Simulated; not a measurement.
## CO on Ca(100): change of the work function

Aim: the work function of Ca(100) at several coverages of CO (hollow site), and the dipole that each adsorbate carries.

Program: an electronic-structure code. Level of theory: plane-wave DFT, LDA, built-in PAW, in the first sound run; inputs show where later runs differ. Results are calculated unless marked as measured.

Report form: the programs' logs are mostly left out.

### 1. Set-up

The cell holds 4 atoms: 4 Ca. Cell: a = 3.946 Å, b = 3.946 Å, c = 26.370 Å, α = 90.0°, β = 90.0°, γ = 90.0°. Vacuum lies along c.

### 2. The clean slab

The bare slab comes first, as the zero from which every change is counted. The two lowest layers are held at bulk places and the upper ones relax. The dipole correction removes the false field that a one-sided slab makes across the periodic vacuum, so each face gets a flat vacuum level of its own.

input.yaml

```yaml
crystal:
  lattice:
    - [3.945655839, 0.0, 0.0]
    - [0.0, 3.945655839, 0.0]
    - [0.0, 0.0, 26.37]
  atoms:
    - { symbol: Ca, position: [0.5, 0.5, 0.3412969283] }
    - { symbol: Ca, position: [0.0, 0.0, 0.4470989761] }
    - { symbol: Ca, position: [0.5, 0.5, 0.5529010239] }
    - { symbol: Ca, position: [0.0, 0.0, 0.6587030717] }
kpoints:
  mp_grid: { grid: [8, 8, 1] }
hamiltonian:
  xc: lda
scf:
  occupations: { method: fermi_dirac, width: 0.1 }
  convergence: { dr2_threshold: 1.0e-08 }
efield:
  axis: 3
  dipole_correction: true
  ramp_position: 0.97
  ramp_width: 0.06
relax:
  f_tol: 0.02
  max_steps: 60
  constraints: [{ sites: [0, 1] }]
output:
  write_potential: true
  write_density: true
  volumetric_format: npy
```

On the command line:

```
> dft run input.yaml --threads 4 --pin off --max-ram 12288MiB --backend cpu --events-out ev --progress --plain --runs-dir out
```

It took 16 s on 4 threads of Arm Neoverse V2, shared host; peak memory 0.6 GiB; 63 s of CPU time.

Step by step:

```
step  energy less that of the first step (eV)  largest force component (eV/Å)
   1                                   0.0000                          0.2900
   2                                  -0.0428                          0.2051
   3                                  -0.0693                          0.0696
   4                                  -0.0822                          0.0370
   5                                  -0.0828                          0.0028
```

The run keeps the 8 symmetry operations that it works with, so distortions that break them were not tested.

The atoms that moved most (Å):

```
atom     dx     dy      dz  length
 Ca4  0.000  0.000  -0.616   0.616
 Ca3  0.000  0.000  -0.289   0.289
```

The relaxed structure:

```xyz
4
Lattice="3.9457 0.0000 0.0000 0.0000 3.9457 0.0000 0.0000 0.0000 26.3700" Properties=species:S:1:pos:R:3
Ca    1.9728    1.9728    9.0000
Ca    0.0000    0.0000   11.7900
Ca    1.9728    1.9728   14.2906
Ca    0.0000    0.0000   16.7537
```

Numbers from this step:

- energy at zero smearing: -7089.3192 eV
- work function, upper face: 2.869 eV
- work function, lower face: 2.916 eV
- dipole along the normal: 0.004020 e·Å
- step between the vacuum levels: -0.04672 eV

Running mean over 2.79 Å of the planar mean; the ramp of the sawtooth is left out. Table of electron's electrostatic potential energy less the Fermi level by z:

z (Å), electron's electrostatic potential energy less the Fermi level (eV) and a bar from the least value:
```
        4       2.91 ##############################
        5       2.88 ##############################
        6       2.68 #############################
        7       1.61 ########################
        8      -1.70 #########
        9      -2.86 ###
       10      -2.70 ####
       11      -2.57 #####
       12      -2.79 ####
       13      -3.59 
       14      -2.85 ###
       15      -3.30 #
       16      -3.51 
       17      -2.82 ####
       18      -0.86 #############
       19       2.04 ##########################
       20       2.72 #############################
       21       2.85 ##############################
       22       2.87 ##############################
       23       2.87 ##############################
```

The relaxation took 5 steps and lowered the energy by 0.083 eV; the largest force on the free atoms ends at 0.0028 eV/Å.

The work function of the upper face is 2.87 eV.

### 3. Adsorbate added, k-mesh 3×3×1, coverage 0.111 ML

System of this step: CO/Ca(100). The cell holds 38 atoms: 36 Ca, 1 C and 1 O. Its edges and angles: a = 11.837 Å, b = 11.837 Å, c = 27.414 Å, α = 90.0°, β = 90.0°, γ = 90.0°. Vacuum lies along c.

The clean slab as it ended is repeated in the plane and the adsorbate is set on one face; the cell's size fixes the coverage, and the k-mesh shrinks with it to keep the sampling density about even. Adsorbate and upper layers relax, since the dipole depends on the height.

input.yaml

```yaml
crystal:
  lattice:
    - [11.836967517, 0.0, 0.0]
    - [0.0, 11.836967517, 0.0]
    - [0.0, 0.0, 27.4136778104]
  atoms:
    - { symbol: Ca, position: [0.1666666667, 0.1666666667, 0.3283032675] }
    - { symbol: Ca, position: [0.0, 0.0, 0.4300772805] }
    - { symbol: Ca, position: [0.1666666667, 0.1666666667, 0.5212959414] }
    - { symbol: Ca, position: [0.0, 0.0, 0.6111430187] }
    - { symbol: Ca, position: [0.1666666667, 0.5, 0.3283032675] }
    - { symbol: Ca, position: [0.0, 0.3333333333, 0.4300772805] }
    - { symbol: Ca, position: [0.1666666667, 0.5, 0.5212959414] }
    - { symbol: Ca, position: [0.0, 0.3333333333, 0.6111430187] }
[... 26 atom lines left out ...]
    - { symbol: Ca, position: [0.8333333333, 0.8333333333, 0.5212959414] }
    - { symbol: Ca, position: [0.6666666667, 0.6666666667, 0.6111430187] }
    - { symbol: C, position: [0.1666666667, 0.1666666667, 0.6293820891] }
    - { symbol: O, position: [0.1666666667, 0.1666666667, 0.6716967325] }
kpoints:
  mp_grid: { grid: [3, 3, 1] }
hamiltonian:
  xc: lda
scf:
  occupations: { method: fermi_dirac, width: 0.1 }
  convergence: { dr2_threshold: 1.0e-08 }
efield:
  axis: 3
  dipole_correction: true
  ramp_position: 0.97
  ramp_width: 0.06
relax:
  f_tol: 0.02
  max_steps: 60
  constraints:
    - { sites: [0, 1, 4, 5, 8, 9, 12, 13, 16, 17, 20, 21, 24, 25, 28, 29, 32, 33] }
output:
  bader: true
  write_potential: true
  write_density: true
  volumetric_format: npy
```

The job ended after 15 min (4 threads; peak memory 10 GiB; 61 min of CPU time).

Step by step:

```
step  energy less that of the first step (eV)  largest force component (eV/Å)
   1                                   0.0000                          5.5664
   2                                  -0.5198                          3.4639
   3                                  -0.8715                          1.0129
   4                                  -1.2899                          0.9778
   5                                  -1.7400                          1.0164
   6                                  -1.8908                          0.7553
   7                                  -1.9155                          0.2303
   8                                  -1.9201                          0.0284
   9                                  -1.9202                          0.0604
  10                                  -1.9203                          0.0176
```

Forces are held to the 8 operations that the run works with; a distortion that breaks them can't arise in this run.

The atoms that moved most (Å):

```
atom      dx      dy      dz  length
 C37   0.000   0.000  -0.947   0.947
 O38   0.000   0.000  -0.698   0.698
 Ca4   0.322   0.322   0.178   0.489
 Ca8   0.322  -0.322   0.178   0.489
Ca16  -0.322   0.322   0.178   0.489
Ca20  -0.322  -0.322   0.178   0.489
 Ca3   0.000   0.000  -0.152   0.152
Ca35   0.043   0.043   0.081   0.102
```

The relaxed structure:

```cif
data_structure
_symmetry_space_group_name_H-M 'P 1'
_symmetry_Int_Tables_number 1
_cell_length_a 11.8370
_cell_length_b 11.8370
_cell_length_c 27.4137
_cell_angle_alpha 90.000
_cell_angle_beta 90.000
_cell_angle_gamma 90.000
_cell_volume 3841.03
loop_
_atom_site_label
_atom_site_type_symbol
_atom_site_fract_x
_atom_site_fract_y
_atom_site_fract_z
_atom_site_occupancy
Ca1 Ca 0.16667 0.16667 0.32830 1
Ca2 Ca 0.00000 0.00000 0.43008 1
Ca3 Ca 0.16667 0.16667 0.51574 1
Ca4 Ca 0.02718 0.02718 0.61765 1
Ca5 Ca 0.16667 0.50000 0.32830 1
Ca6 Ca 0.00000 0.33333 0.43008 1
Ca7 Ca 0.16667 0.49876 0.52363 1
Ca8 Ca 0.02718 0.30615 0.61765 1
Ca9 Ca 0.16667 0.83333 0.32830 1
Ca10 Ca 0.00000 0.66667 0.43008 1
Ca11 Ca 0.16667 0.83458 0.52363 1
Ca12 Ca 0.00290 0.66667 0.61406 1
Ca13 Ca 0.50000 0.16667 0.32830 1
Ca14 Ca 0.33333 0.00000 0.43008 1
Ca15 Ca 0.49876 0.16667 0.52363 1
Ca16 Ca 0.30615 0.02718 0.61765 1
Ca17 Ca 0.50000 0.50000 0.32830 1
Ca18 Ca 0.33333 0.33333 0.43008 1
Ca19 Ca 0.49633 0.49633 0.52426 1
Ca20 Ca 0.30615 0.30615 0.61765 1
Ca21 Ca 0.50000 0.83333 0.32830 1
Ca22 Ca 0.33333 0.66667 0.43008 1
Ca23 Ca 0.49633 0.83701 0.52426 1
Ca24 Ca 0.33043 0.66667 0.61406 1
Ca25 Ca 0.83333 0.16667 0.32830 1
Ca26 Ca 0.66667 0.00000 0.43008 1
Ca27 Ca 0.83458 0.16667 0.52363 1
Ca28 Ca 0.66667 0.00290 0.61406 1
Ca29 Ca 0.83333 0.50000 0.32830 1
Ca30 Ca 0.66667 0.33333 0.43008 1
Ca31 Ca 0.83701 0.49633 0.52426 1
Ca32 Ca 0.66667 0.33043 0.61406 1
Ca33 Ca 0.83333 0.83333 0.32830 1
Ca34 Ca 0.66667 0.66667 0.43008 1
Ca35 Ca 0.83701 0.83701 0.52426 1
Ca36 Ca 0.66667 0.66667 0.61078 1
C37 C 0.16667 0.16667 0.59482 1
O38 O 0.16667 0.16667 0.64625 1
```

This step gave:

```
energy at zero smearing   : -64602.6955 eV
work function, upper face : 2.919 eV
dipole along the normal   : 0.006143 e·Å
```

Running mean over 2.79 Å of the planar mean; the ramp of the sawtooth is left out. Table of electron's electrostatic potential energy less the Fermi level by z:

z (Å), electron's electrostatic potential energy less the Fermi level (eV) and a bar from the least value:
```
      3.5       2.93 ##############################
      4.0       2.92 ##############################
      4.5       2.91 ##############################
      5.0       2.89 ##############################
      5.5       2.83 ##############################
      6.0       2.69 #############################
      6.5       2.36 ###########################
      7.0       1.62 ########################
      7.5       0.06 #################
      8.0      -1.70 #########
      8.5      -2.62 ####
      9.0      -2.85 ###
      9.5      -2.80 ####
     10.0      -2.69 ####
     10.5      -2.60 ####
     11.0      -2.56 #####
     11.5      -2.60 ####
     12.0      -2.74 ####
     12.5      -3.09 ##
     13.0      -3.41 #
     13.5      -3.15 ##
     14.0      -2.76 ####
     14.5      -2.70 ####
     15.0      -3.07 ##
     15.5      -3.56 
     16.0      -3.49 
     16.5      -3.21 ##
     17.0      -3.04 ##
     17.5      -2.58 #####
     18.0      -1.32 ##########
     18.5       0.50 ###################
     19.0       1.86 #########################
     19.5       2.50 ############################
     20.0       2.76 #############################
     20.5       2.85 ##############################
     21.0       2.89 ##############################
     21.5       2.91 ##############################
     22.0       2.92 ##############################
     22.5       2.92 ##############################
     23.0       2.92 ##############################
     23.5       2.92 ##############################
     24.0       2.92 ##############################
```

The relaxation took 10 steps and lowered the energy by 1.9 eV; the largest force on the free atoms ends at 0.018 eV/Å.

The covered face has 2.92 eV, +0.05 eV against the clean one; the bare back face has moved by +0.01 eV, a measure of how thin the slab is. The added atoms end 0.1 Å over the highest substrate atom on average, so this is no overlayer any more.

(Part 1 of 3 ends here.)

[Logs are printed without paths, hosts, clocks, repeated set-up lines and the standing remarks that a program may print on its own settings, such as how far it seeks lower states.]

[Hosts, paths, dates, database ids (printed as entryN), source tags and the programs' standing remarks are cut or masked in the printed files.]

[Maps of the electrostatic potential energy from the program leave out the sawtooth potential of an applied field or a dipole correction, so their vacuum need not be flat; planar profiles and work functions include it.]
